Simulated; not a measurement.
Records of electronic-structure calculations.

```json
{"subject": "Work function of Ni(110): what the settings cost and change", "lattice_ang": [[3.52, 0.0, 0.0], [0.0, 2.489, 0.0], [0.0, 0.0, 25.467]], "atoms": [["Ni", 0.0, 0.0, 0.3534], ["Ni", 0.5, 0.5, 0.4023], ["Ni", 0.0, 0.0, 0.4511], ["Ni", 0.5, 0.5, 0.5], ["Ni", 0.0, 0.0, 0.5489], ["Ni", 0.5, 0.5, 0.5977], ["Ni", 0.0, 0.0, 0.6466]], "method": "plane-wave DFT, PBE, built-in PAW (and 6 further levels or steps)", "program": "unnamed code", "settings_of_one_run": "metal Ni, face 110, setting PBE, built-in PAW (420 eV), starting moments 0.7 0.7 0.7 0.7 0.7 0.7 0.7 μB", "cost": "10 runs, 1.9 h in all on 4 threads of Arm Neoverse N1, shared host (the runs of this entry)", "notes": "The program’s warnings: xc potential rough in thin density. The ladder’s slabs use the tabulated experimental lattice constant (two decimals; a low-temperature value for the alkali metals).", "results": {"work_function_pbe_dft_paw_420_ev": "4.534 eV", "work_function_lda_dft_paw_420_ev": "4.905 eV", "work_function_r2scan_dft_paw_500_ev": "4.347 eV", "work_function_pbe_all_layers_relaxed": "4.557 eV"}}
```

[Logs are printed without paths, hosts, clocks, repeated set-up lines and the standing remarks that a program may print on its own settings, such as how far it seeks lower states.]

[Hosts, paths, dates, database ids (printed as entryN), source tags and the programs' standing remarks are cut or masked in the printed files.]

[Maps of the electrostatic potential energy from the program leave out the sawtooth potential of an applied field or a dipole correction, so their vacuum need not be flat; planar profiles and work functions include it.]
